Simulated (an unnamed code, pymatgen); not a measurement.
# Indexing a powder pattern

A single-phase powder gives the lines below with Co Kα (mean) X-rays, λ = 1.79026 Å. Its formula is Al3C.

The pattern is calculated, not measured: kinematic powder X-ray diffraction, neutral independent atoms without anomalous dispersion, Lorentz-polarisation factor of an unpolarised beam without monochromator (pymatgen; isotropic B of 0.97 Å² (Al) and 1.04 Å² (C)). Listed are lines of intensity 1 or more between 10° and 90°.

| 2θ (°) | I |
| --- | --- |
| 32.451 | 6.1 |
| 40.919 | 14.0 |
| 45.474 | 19.1 |
| 47.082 | 100.0 |
| 62.815 | 19.5 |
| 69.198 | 1.1 |
| 74.519 | 18.5 |
| 85.216 | 16.0 |
| 88.707 | 1.6 |

Find the lattice, the cell and the symmetry.

A cell with hexagonal axes accounts for every line: 1/d² = 4(h² + hk + k²)/(3a²) + l²/c². Least squares over the listed lines gives 4/(3a²) = 0.050828 and 1/c² = 0.046610 Å⁻².

```
2θ (°)  1/d² obs  hkl  1/d² calc
32.451   0.09744  101    0.09744
40.919   0.15249  110    0.15248
45.474   0.18644  002    0.18644
47.082   0.19909  111    0.19909
62.815   0.33893  112    0.33892
69.198   0.40241  211    0.40241
74.519   0.45746  300    0.45745
85.216   0.57198  113    0.57197
88.707   0.60994  220    0.60994
```

Cell: a = 5.1217 Å, c = 4.6319 Å; volume 105.2 Å³.

In the true structure no condition holds for general hkl: the lattice is primitive. Further conditions: 00l: l=2n (conditions on zones mark glide planes, those on rows screw axes). Absences alone leave P6_3, P6_3/m and P6_322; intensities must choose among them.

In the model, 2 formula units of Al3C fill the cell, 13.2 Å³ a site, density 2.93 g/cm³.

Structure used (Al3C, P6_322 (no. 182)):

| site | atom | x | y | z |
| --- | --- | --- | --- | --- |
| 6g | Al | 0 | 0.3249 | 1/2 |
| 2c | C | 2/3 | 1/3 | 3/4 |

The structure is made up (other elements in a known structure type) and was relaxed with DFT (r2SCAN) in that symmetry; it need not be stable.

Run times and hardware (Al3C), all on 4 threads of AMD EPYC 9B45 (Zen 5), shared host:

| program | run | level | atoms | k-mesh | cutoff | wall time |
| --- | --- | --- | --- | --- | --- | --- |
| pymatgen | X-ray powder pattern | – | – | – | – | 0.91 s |
| unnamed code | cell relaxation | r2SCAN | 8 | 6×6×6 | 500 eV | 8.4 s |

[Logs are printed without paths, hosts, clocks, repeated set-up lines and the standing remarks that a program may print on its own settings, such as how far it seeks lower states.]

[A formula made up here can match a known compound.]
